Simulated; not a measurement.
## P on Mo(100): change of the work function

Wanted: Δφ(θ) for P/Mo(100), starting from the hollow site.

Calculated with an electronic-structure code; plane-wave DFT, PBE, built-in PAW.

## (1) Starting point

The cell holds 4 atoms: 4 Mo. Cell: a = 3.150 Å, b = 3.150 Å, c = 22.725 Å, α = 90.0°, β = 90.0°, γ = 90.0°. Vacuum lies along c.

## (2) The clean slab

The bare slab comes first, as the zero from which every change is counted. The two lowest layers are held at bulk places and the upper ones relax. The dipole correction removes the false field that a one-sided slab makes across the periodic vacuum, so each face gets a flat vacuum level of its own.

Input file input.yaml:

```yaml
crystal:
  lattice:
    - [3.15, 0.0, 0.0]
    - [0.0, 3.15, 0.0]
    - [0.0, 0.0, 22.725]
  atoms:
    - { symbol: Mo, position: [0.5, 0.5, 0.396039604] }
    - { symbol: Mo, position: [0.0, 0.0, 0.4653465347] }
    - { symbol: Mo, position: [0.5, 0.5, 0.5346534653] }
    - { symbol: Mo, position: [0.0, 0.0, 0.603960396] }
kpoints:
  mp_grid: { grid: [12, 12, 1] }
hamiltonian:
  xc: pbe
scf:
  occupations: { method: fermi_dirac, width: 0.1 }
  convergence: { dr2_threshold: 1.0e-08 }
efield:
  axis: 3
  dipole_correction: true
  ramp_position: 0.97
  ramp_width: 0.06
relax:
  f_tol: 0.02
  max_steps: 60
  constraints: [{ sites: [0, 1] }]
output:
  write_potential: true
  write_density: true
  volumetric_format: npy
```

Run with:

```bash
dft run input.yaml --threads 4 --pin off --max-ram 16384MiB --backend cpu --events-out ev --progress --plain --runs-dir out
```

Numbers of over 12 decimals in the logs are rounded to 6 here.

Log:

```text
Engine: dft, aarch64-unknown-linux-gnu
Pseudopotentials: kind: paw
Pseudopotential: Mo, paw, valence charge 14, recommended cutoff 420 eV (normal), Mo.paw
Functional definition: PBE
  parameter kappa = 0.804
  parameter beta = 0.066725
  exchange = pbe_x(kappa = kappa, mu = beta*pi^2/3)
  correlation = pbe_c(beta = beta)
Crystal: 4 atoms, lattice volume = 225.489 Å³
Basis set: ecut = 420 eV, 4451 PW (Γ), exchange–correlation on 48×48×320 points (8 copies of the dense FFT grid, shifted against one another)
Bands: 34, of which v1, the nominal top of the filled ones, is band 28 counted from 1 (27 counted from 0)
Symmetry: 8 space group operations
k-points: 28 of 144
Non-local potential: Mo, projectors of the file, l = 0: 3, l = 1: 2, l = 2: 2, l = 3: 1
PAW form: soft (Blöchl's): semilocal exchange-correlation on the pseudo side does not see the compensation charge
PAW one-centre angular grid: Mo, 590 points (default); XC on 64 Gauss nodes
Initial density: superposition of atomic densities (neutral atoms: chi_scale 0, normalization atom), corrected by the library's trained network
Initial wavefunctions: pseudopotential atomic-orbital guess
Functional: x = pbe(κ = 0.804, μ = 0.219515), c = pbe(β = 0.066725)
SCF iter   1: F=—  HF=-19819.857183 eV  |F-HF|=—  |Δ(HF+E_count)|=         —  Δρ=6.46e-3  dr2=1.68e-1  ethr=1.77e-3  p=0.000 e·Å  D=5.31e-14 V/Å  ΔV_dip=-0.00 eV  dr2_dipole=4.23e-8  V_vac-E_F(+/−)=4.13/4.13 eV  ⟨swp⟩=7.9  Hψ=4534  notcnv=0
efield: sawtooth ramp at fractional position 0.9700 (set: `efield.ramp_position`, or a place that a band, a saddle search or an elastic batch's reference lends), width 0.0600; the density the first Hamiltonian is built on has a dipole p = 0.000 e·Å; the dipole correction subtracts the counter field D = 5.31e-14 V/Å, which shifts the + side's vacuum level by -0.00 eV against the − side's; the planar-averaged density in the ramp window peaks in size at 6.3e-6 e/Å³
preconditioner: auto → LDOS  [metal: Δε(μ)=0.004 eV  Ē_g=3.404 eV  σ=0.100 eV  W_gap=0.01  n_scr=42 (ndim 8)  ℏωp=12.1 eV  f_vac=0.620  D(μ)=5.04/eV (n_scr^D=18)  β→1.0]
SCF iter   2: F=—  HF=-19819.835507 eV  |F-HF|=—  |Δ(HF+E_count)|=   2.17e-2  Δρ=3.81e-3  dr2=6.65e-2  ethr=2.99e-4  p=-0.000 e·Å  D=-4.00e-6 V/Å  ΔV_dip=0.00 eV  dr2_dipole=5.03e-8  V_vac-E_F(+/−)=3.88/3.88 eV  ⟨swp⟩=2.1  Hψ=1706  notcnv=0
SCF iter   3: F=—  HF=-19819.832402 eV  |F-HF|=—  |Δ(HF+E_count)|=   3.10e-3  Δρ=9.68e-4  dr2=4.70e-3  ethr=1.19e-4  p=0.000 e·Å  D=4.44e-7 V/Å  ΔV_dip=-0.00 eV  dr2_dipole=8.26e-9  V_vac-E_F(+/−)=3.92/3.92 eV  ⟨swp⟩=2.0  Hψ=1362  notcnv=0
SCF iter   4: F=—  HF=-19819.832390 eV  |F-HF|=—  |Δ(HF+E_count)|=   1.28e-5  Δρ=2.83e-4  dr2=4.47e-4  ethr=8.39e-6  p=0.000 e·Å  D=1.14e-6 V/Å  ΔV_dip=-0.00 eV  dr2_dipole=1.89e-12  V_vac-E_F(+/−)=3.88/3.88 eV  ⟨swp⟩=2.2  Hψ=1282  notcnv=0
SCF iter   5: F=—  HF=-19819.832356 eV  |F-HF|=—  |Δ(HF+E_count)|=   3.39e-5  Δρ=7.75e-5  dr2=1.80e-5  ethr=7.98e-7  p=0.000 e·Å  D=1.07e-6 V/Å  ΔV_dip=-0.00 eV  dr2_dipole=2.30e-11  V_vac-E_F(+/−)=3.87/3.87 eV  ⟨swp⟩=2.6  Hψ=1580  notcnv=0
SCF iter   6: F=—  HF=-19819.832363 eV  |F-HF|=—  |Δ(HF+E_count)|=   7.48e-6  Δρ=2.58e-5  dr2=3.87e-6  ethr=3.22e-8  p=0.000 e·Å  D=6.49e-7 V/Å  ΔV_dip=-0.00 eV  dr2_dipole=3.10e-11  V_vac-E_F(+/−)=3.87/3.87 eV  ⟨swp⟩=2.8  Hψ=1817  notcnv=0
SCF iter   7: F=—  HF=-19819.832426 eV  |F-HF|=—  |Δ(HF+E_count)|=   6.27e-5  Δρ=7.78e-6  dr2=1.65e-7  ethr=6.91e-9  p=0.000 e·Å  D=3.86e-7 V/Å  ΔV_dip=-0.00 eV  dr2_dipole=2.72e-12  V_vac-E_F(+/−)=3.87/3.87 eV  ⟨swp⟩=2.1  Hψ=1328  notcnv=0
SCF iter   8: F=—  HF=-19819.832426 eV  |F-HF|=—  |Δ(HF+E_count)|=   2.54e-7  Δρ=2.79e-6  dr2=1.63e-8  ethr=2.94e-10  p=0.000 e·Å  D=2.09e-7 V/Å  ΔV_dip=-0.00 eV  dr2_dipole=4.63e-13  V_vac-E_F(+/−)=3.87/3.87 eV  ⟨swp⟩=2.8  Hψ=1941  notcnv=0
SCF iter   9: F=-19819.832426 eV  HF=-19819.832426 eV  |F-HF|=1.78e-9  |Δ(HF+E_count)|=   7.14e-8  Δρ=7.77e-7  dr2=2.00e-9  ethr=1.79e-11  p=0.000 e·Å  D=7.87e-8 V/Å  ΔV_dip=-0.00 eV  dr2_dipole=1.30e-14  V_vac-E_F(+/−)=3.87/3.87 eV  ⟨swp⟩=10.3  Hψ=6762  notcnv=0
SCF 1 converged in 9 iterations: F = -19819.832426 eV  dr2 = 2.00e-9
  greatest PAW one-centre occupation: 0.998 electrons in one spin orbital (limit 2), on the Mo atom at site 3 (counted from 0), in its partial waves of l = 0
relax step   1: F+E_penalty+E_count = -19819.83242618 eV  Δ(F+E_penalty+E_count) = +0.000e0 eV  max|allowed force component| = 1.563e0 eV/Å  Δτ_max = 0.0000 Å  (9 SCF iters, accepted)
Initial density: handed on by an earlier stage of this run
Initial wavefunctions: those handed on with the density
iter 1 solved again at ethr=1.37e-3 eV; its pass at ethr=3.10e-3 eV (dr2=7.67e-1 eV) is discarded
SCF iter   1: F=—  HF=-19819.972387 eV  |F-HF|=—  |Δ(HF+E_count)|=         —  Δρ=1.17e-2  dr2=8.97e-1  ethr=1.37e-3  p=0.000 e·Å  D=2.00e-6 V/Å  ΔV_dip=-0.00 eV  dr2_dipole=1.48e-1  V_vac-E_F(+/−)=3.95/3.95 eV  ⟨swp⟩=1.7  Hψ=3994  notcnv=0
efield: sawtooth ramp at fractional position 0.9700 (set: `efield.ramp_position`, or a place that a band, a saddle search or an elastic batch's reference lends), width 0.0600; the density the first Hamiltonian is built on has a dipole p = 0.000 e·Å; the dipole correction subtracts the counter field D = 2.00e-6 V/Å, which shifts the + side's vacuum level by -0.00 eV against the − side's; the planar-averaged density in the ramp window peaks in size at 3.6e-6 e/Å³
preconditioner: auto → LDOS  [metal: Δε(μ)=0.032 eV  Ē_g=3.589 eV  σ=0.100 eV  W_gap=0.08  n_scr=42 (ndim 8)  ℏωp=12.1 eV  f_vac=0.627  D(μ)=4.75/eV (n_scr^D=14)  β→1.0]
SCF iter   2: F=—  HF=-19819.959709 eV  |F-HF|=—  |Δ(HF+E_count)|=   1.27e-2  Δρ=6.99e-3  dr2=2.69e-1  ethr=1.37e-3  p=0.002 e·Å  D=1.33e-3 V/Å  ΔV_dip=-0.03 eV  dr2_dipole=5.55e-5  V_vac-E_F(+/−)=3.83/3.86 eV  ⟨swp⟩=2.6  Hψ=1633  notcnv=0
SCF iter   3: F=—  HF=-19819.938875 eV  |F-HF|=—  |Δ(HF+E_count)|=   2.08e-2  Δρ=3.48e-3  dr2=6.96e-2  ethr=4.81e-4  p=-0.001 e·Å  D=-5.15e-4 V/Å  ΔV_dip=0.01 eV  dr2_dipole=7.95e-4  V_vac-E_F(+/−)=3.89/3.88 eV  ⟨swp⟩=2.3  Hψ=1716  notcnv=0
SCF iter   4: F=—  HF=-19819.932358 eV  |F-HF|=—  |Δ(HF+E_count)|=   6.52e-3  Δρ=5.12e-4  dr2=1.23e-3  ethr=1.24e-4  p=-0.001 e·Å  D=-4.45e-4 V/Å  ΔV_dip=0.01 eV  dr2_dipole=5.08e-6  V_vac-E_F(+/−)=3.88/3.87 eV  ⟨swp⟩=2.0  Hψ=1281  notcnv=0
SCF iter   5: F=—  HF=-19819.932189 eV  |F-HF|=—  |Δ(HF+E_count)|=   1.69e-4  Δρ=2.46e-4  dr2=3.81e-4  ethr=2.19e-6  p=-0.000 e·Å  D=-3.42e-4 V/Å  ΔV_dip=0.01 eV  dr2_dipole=1.77e-5  V_vac-E_F(+/−)=3.88/3.87 eV  ⟨swp⟩=2.1  Hψ=1355  notcnv=0
[...]
SCF iter   4: F=—  HF=-19819.995783 eV  |F-HF|=—  |Δ(HF+E_count)|=   8.35e-4  Δρ=1.70e-4  dr2=7.94e-5  ethr=1.71e-5  p=0.002 e·Å  D=1.50e-3 V/Å  ΔV_dip=-0.03 eV  dr2_dipole=3.57e-8  V_vac-E_F(+/−)=3.83/3.87 eV  ⟨swp⟩=2.1  Hψ=1234  notcnv=0
SCF iter   5: F=—  HF=-19819.995790 eV  |F-HF|=—  |Δ(HF+E_count)|=   7.81e-6  Δρ=6.33e-5  dr2=2.25e-5  ethr=1.42e-7  p=0.002 e·Å  D=1.35e-3 V/Å  ΔV_dip=-0.03 eV  dr2_dipole=2.56e-6  V_vac-E_F(+/−)=3.83/3.86 eV  ⟨swp⟩=2.6  Hψ=1573  notcnv=0
SCF iter   6: F=—  HF=-19819.995792 eV  |F-HF|=—  |Δ(HF+E_count)|=   1.58e-6  Δρ=2.10e-5  dr2=1.94e-6  ethr=4.01e-8  p=0.002 e·Å  D=1.32e-3 V/Å  ΔV_dip=-0.03 eV  dr2_dipole=1.27e-7  V_vac-E_F(+/−)=3.83/3.86 eV  ⟨swp⟩=2.1  Hψ=1228  notcnv=0
SCF iter   7: F=—  HF=-19819.995852 eV  |F-HF|=—  |Δ(HF+E_count)|=   6.03e-5  Δρ=5.32e-6  dr2=1.22e-7  ethr=3.46e-9  p=0.002 e·Å  D=1.32e-3 V/Å  ΔV_dip=-0.03 eV  dr2_dipole=4.36e-9  V_vac-E_F(+/−)=3.83/3.86 eV  ⟨swp⟩=2.4  Hψ=1589  notcnv=0
SCF iter   8: F=—  HF=-19819.995852 eV  |F-HF|=—  |Δ(HF+E_count)|=   1.00e-7  Δρ=1.60e-6  dr2=1.75e-8  ethr=2.18e-10  p=0.002 e·Å  D=1.31e-3 V/Å  ΔV_dip=-0.03 eV  dr2_dipole=3.63e-9  V_vac-E_F(+/−)=3.83/3.86 eV  ⟨swp⟩=2.8  Hψ=1764  notcnv=0
SCF iter   9: F=-19819.995852 eV  HF=-19819.995852 eV  |F-HF|=9.71e-10  |Δ(HF+E_count)|=   8.04e-9  Δρ=5.20e-7  dr2=1.68e-9  ethr=1.79e-11  p=0.002 e·Å  D=1.32e-3 V/Å  ΔV_dip=-0.03 eV  dr2_dipole=8.97e-13  V_vac-E_F(+/−)=3.83/3.86 eV  ⟨swp⟩=9.5  Hψ=6427  notcnv=0
SCF 3 converged in 9 iterations: F = -19819.995852 eV  dr2 = 1.68e-9
relax step   3: F+E_penalty+E_count = -19819.99585247 eV  Δ(F+E_penalty+E_count) = -6.360e-2 eV  max|allowed force component| = 3.074e-2 eV/Å  Δτ_max = 0.0603 Å  (9 SCF iters, accepted)
SCF iter   1: F=—  HF=-19819.996165 eV  |F-HF|=—  |Δ(HF+E_count)|=         —  Δρ=8.57e-4  dr2=8.98e-3  ethr=9.06e-5  p=0.002 e·Å  D=1.32e-3 V/Å  ΔV_dip=-0.03 eV  dr2_dipole=1.81e-3  V_vac-E_F(+/−)=3.83/3.86 eV  ⟨swp⟩=1.9  Hψ=1536  notcnv=0
efield: sawtooth ramp at fractional position 0.9700 (set: `efield.ramp_position`, or a place that a band, a saddle search or an elastic batch's reference lends), width 0.0600; the density the first Hamiltonian is built on has a dipole p = 0.002 e·Å; the dipole correction subtracts the counter field D = 1.32e-3 V/Å, which shifts the + side's vacuum level by -0.03 eV against the − side's; the planar-averaged density in the ramp window peaks in size at 1.1e-6 e/Å³
preconditioner: auto → LDOS  [metal: Δε(μ)=0.033 eV  Ē_g=3.506 eV  σ=0.100 eV  W_gap=0.08  n_scr=42 (ndim 8)  ℏωp=12.1 eV  f_vac=0.625  D(μ)=4.83/eV (n_scr^D=14)  β→1.0]
SCF iter   2: F=—  HF=-19819.996021 eV  |F-HF|=—  |Δ(HF+E_count)|=   1.44e-4  Δρ=5.39e-4  dr2=2.47e-3  ethr=1.60e-5  p=0.001 e·Å  D=1.04e-3 V/Å  ΔV_dip=-0.02 eV  dr2_dipole=2.34e-5  V_vac-E_F(+/−)=3.84/3.86 eV  ⟨swp⟩=1.2  Hψ=1182  notcnv=0
SCF iter   3: F=—  HF=-19819.995899 eV  |F-HF|=—  |Δ(HF+E_count)|=   1.22e-4  Δρ=2.39e-4  dr2=4.91e-4  ethr=4.40e-6  p=0.002 e·Å  D=1.20e-3 V/Å  ΔV_dip=-0.03 eV  dr2_dipole=2.95e-5  V_vac-E_F(+/−)=3.83/3.86 eV  ⟨swp⟩=2.0  Hψ=1265  notcnv=0
SCF iter   4: F=—  HF=-19819.995857 eV  |F-HF|=—  |Δ(HF+E_count)|=   4.24e-5  Δρ=3.09e-5  dr2=3.13e-6  ethr=8.78e-7  p=0.002 e·Å  D=1.22e-3 V/Å  ΔV_dip=-0.03 eV  dr2_dipole=6.45e-9  V_vac-E_F(+/−)=3.83/3.86 eV  ⟨swp⟩=2.3  Hψ=1244  notcnv=0
SCF iter   5: F=—  HF=-19819.995925 eV  |F-HF|=—  |Δ(HF+E_count)|=   6.88e-5  Δρ=1.41e-5  dr2=1.17e-6  ethr=5.58e-9  p=0.002 e·Å  D=1.24e-3 V/Å  ΔV_dip=-0.03 eV  dr2_dipole=4.04e-8  V_vac-E_F(+/−)=3.83/3.86 eV  ⟨swp⟩=3.4  Hψ=1792  notcnv=0
SCF iter   6: F=—  HF=-19819.995926 eV  |F-HF|=—  |Δ(HF+E_count)|=   2.80e-7  Δρ=5.13e-6  dr2=1.86e-7  ethr=2.09e-9  p=0.002 e·Å  D=1.28e-3 V/Å  ΔV_dip=-0.03 eV  dr2_dipole=5.71e-10  V_vac-E_F(+/−)=3.83/3.86 eV  ⟨swp⟩=2.1  Hψ=1172  notcnv=0
SCF iter   7: F=—  HF=-19819.995926 eV  |F-HF|=—  |Δ(HF+E_count)|=   5.30e-8  Δρ=1.57e-6  dr2=1.27e-8  ethr=3.32e-10  p=0.002 e·Å  D=1.30e-3 V/Å  ΔV_dip=-0.03 eV  dr2_dipole=2.23e-9  V_vac-E_F(+/−)=3.83/3.86 eV  ⟨swp⟩=2.1  Hψ=1377  notcnv=0
SCF iter   8: F=-19819.995926 eV  HF=-19819.995926 eV  |F-HF|=1.34e-9  |Δ(HF+E_count)|=   1.53e-8  Δρ=7.40e-7  dr2=3.55e-9  ethr=1.79e-11  p=0.002 e·Å  D=1.31e-3 V/Å  ΔV_dip=-0.03 eV  dr2_dipole=4.23e-10  V_vac-E_F(+/−)=3.83/3.86 eV  ⟨swp⟩=9.5  Hψ=6468  notcnv=0
SCF 4 converged in 8 iterations: F = -19819.995926 eV  dr2 = 3.55e-9
relax step   4: F+E_penalty+E_count = -19819.99592565 eV  Δ(F+E_penalty+E_count) = -7.318e-5 eV  max|allowed force component| = 1.546e-2 eV/Å  Δτ_max = 0.0082 Å  (8 SCF iters, accepted)
NSCF: frozen V_eff on 28 k-points
the band table was solved once a step of the walk had ended and its energy, with any forces and stress, was formed, with the checks that follow a solve (4367 applications of the Hamiltonian). They found nothing against the state; the energy, forces and stress were not computed again (output.eigenvalues in the input reference)
WARN: The output density's exchange-correlation potential varies sharply where the density is thin. Do not read a vacuum level from v_tot or v_xc, or from such a field of the output density. On a cell that repeats whose density bears no net charge and no dipole along the vacuum's axis use v_es (v_loc + v_h of the components); under efield.dipole_correction with no amplitude use v_es + v_field, which holds any externa [...]
SCF converged after 8 iterations
Free energy (F): -19819.995926 eV
Harris-Foulkes:  -19819.995926 eV  (|F-HF|=1.34e-9)
Internal energy: -19819.831584 eV  (E = F + TS)
E sigma→0 (E₀):  -19819.913755 eV
Entropy (-TS):   -0.164342 eV (-41.086 meV/atom)
Fermi energy:    3.091665 eV
Dipole field:    D = 0.001336 V/Å  (p = 0.001665 e·Å, saw-weighted, corrected)
Work function:   Φ+ = 3.8304 eV   Φ− = 3.8607 eV
Levels:          The Fermi level and band energies are counted from a zero that moves with the ramp; work functions are not
--- Per-component energies (eV) ---
  E_band       = -1200.370314
  E_kinetic    = 1757.431237
  E_local      = -61048.384503  (includes V_loc(G=0)·N_el)
  E_nonlocal   = 576.034451
  E_hartree    = 29500.156884
  E_xc         = -728.348904
  E_vxc        = -908.366798  (∫ρ·V_xc dr)
  E_paw        = -12806.173053  (= ΣΔE_a)
  E_vpaw       = -577.392229  (= ΣTr[D̂ρ^β])
  E_aug_tail   = 0.000173  (compensation charges beyond the density's cutoff)
  E_efield     = 0.000001  (sawtooth field / dipole correction)
  E_vefield    = 0.001109  (∫n·V_field dr)
  E_ewald      = 22929.452132
  E_smearing   = -0.164342  (= −TS)
  E_closure    = -0.000000  (closes the sum)
  Σ components = -19819.995926   (vs F -19819.995926, Δ=0.00e0)
--- Forces (eV/Å), atoms counted from 1 ---
  atom   1  Mo     0.00000000     0.00000000     1.65152032
  atom   2  Mo    -0.00000000    -0.00000000    -1.62582730
  atom   3  Mo    -0.00000000     0.00000000    -0.01546452
  atom   4  Mo    -0.00000000    -0.00000000    -0.01025982
  max |Σ_I F_I| component: 3.13e-5 eV/Å
--- Band table (eV; the first three rows and the last of 28) ---
  k-point 0: bands = [... 24 lower, 2.2590, 2.3854, 2.7744, 2.7744, 2.9609, 3.1738, 3.5683, 4.0581, ... 2 higher]
  k-point 1: bands = [... 24 lower, 2.1366, 2.5640, 2.6745, 2.8675, 3.0661, 3.2840, 3.3118, 4.2016, ... 2 higher]
  k-point 2: bands = [... 24 lower, 1.7856, 2.4339, 2.6427, 2.8755, 3.0846, 3.3152, 3.7837, 4.2707, ... 2 higher]
  k-point 27: bands = [... 24 lower, 2.0985, 2.0985, 4.6522, 4.7294, 4.7294, 4.7682, 5.2975, 5.5297, ... 2 higher]
--- Relaxed structure (4 steps of the walk, 4 accepted, 0 SCFs on fresh bases) ---
  F+E_penalty+E_count = -19819.99592565 eV   max|allowed force component| = 1.546e-2 eV/Å
  atoms:
    - { symbol: Mo, position: [0.500000, 0.500000, 0.396039604] }
    - { symbol: Mo, position: [0.0, 0.0, 0.4653465347] }
    - { symbol: Mo, position: [0.500000, 0.500000, 0.537601] }
    - { symbol: Mo, position: [-7.781659398498363e-18, 0, 0.598409] }
```

Elapsed: 31 s, on 4 threads of Arm Neoverse N1, shared host; peak memory 0.56 GiB.

Relaxation path:

```
step  energy less that of the first step (eV)  largest force component (eV/Å)
   1                                   0.0000                          1.5631
   2                                  -0.0998                          1.2124
   3                                  -0.1634                          0.0307
   4                                  -0.1635                          0.0155
```

Forces are held to the 8 operations that the run works with; a distortion that breaks them can't arise in this run.

The atoms that moved most (Å):

```
atom     dx     dy      dz  length
 Mo4  0.000  0.000  -0.126   0.126
 Mo3  0.000  0.000   0.067   0.067
```

Final coordinates:

```xyz
4
Lattice="3.1500 0.0000 0.0000 0.0000 3.1500 0.0000 0.0000 0.0000 22.7250" Properties=species:S:1:pos:R:3
Mo    1.5750    1.5750    9.0000
Mo    0.0000    0.0000   10.5750
Mo    1.5750    1.5750   12.2170
Mo    0.0000    0.0000   13.5988
```

This step gave:

- energy at zero smearing: -19819.9138 eV
- work function, upper face: 3.830 eV
- work function, lower face: 3.861 eV
- dipole along the normal: 0.001665 e·Å
- step between the vacuum levels: -0.03036 eV

Running mean over 1.575 Å of the planar mean; the ramp of the sawtooth is left out. Electron's electrostatic potential energy less the Fermi level against z:

z (Å), electron's electrostatic potential energy less the Fermi level (eV) and a bar from the least value:
```
      3.0        3.9 ##############################
      3.5        3.9 ##############################
      4.0        3.9 ##############################
      4.5        3.9 ##############################
      5.0        3.9 ##############################
      5.5        3.8 ##############################
      6.0        3.8 ##############################
      6.5        3.6 ##############################
      7.0        3.1 #############################
      7.5        1.6 ##########################
      8.0       -2.5 ####################
      8.5       -8.1 ##########
      9.0      -11.4 #####
      9.5      -12.1 ####
     10.0      -12.3 ####
     10.5      -12.3 ###
     11.0      -12.1 ####
     11.5      -12.0 ####
     12.0      -12.7 ###
     12.5      -14.0 #
     13.0      -14.4 
     13.5      -12.9 ###
     14.0       -9.2 #########
     14.5       -3.6 ##################
     15.0        1.1 #########################
     15.5        3.0 #############################
     16.0        3.5 #############################
     16.5        3.7 ##############################
     17.0        3.8 ##############################
     17.5        3.8 ##############################
     18.0        3.8 ##############################
     18.5        3.8 ##############################
     19.0        3.8 ##############################
     19.5        3.8 ##############################
```

The relaxation took 4 steps and lowered the energy by 0.16 eV; the largest force on the free atoms ends at 0.015 eV/Å.

The work function of the upper face is 3.83 eV.

(Part 1 of 4 ends here.)

[Logs are printed without paths, hosts, clocks, repeated set-up lines and the standing remarks that a program may print on its own settings, such as how far it seeks lower states.]

[Hosts, paths, dates, database ids (printed as entryN), source tags and the programs' standing remarks are cut or masked in the printed files.]

[Maps of the electrostatic potential energy from the program leave out the sawtooth potential of an applied field or a dipole correction, so their vacuum need not be flat; planar profiles and work functions include it.]
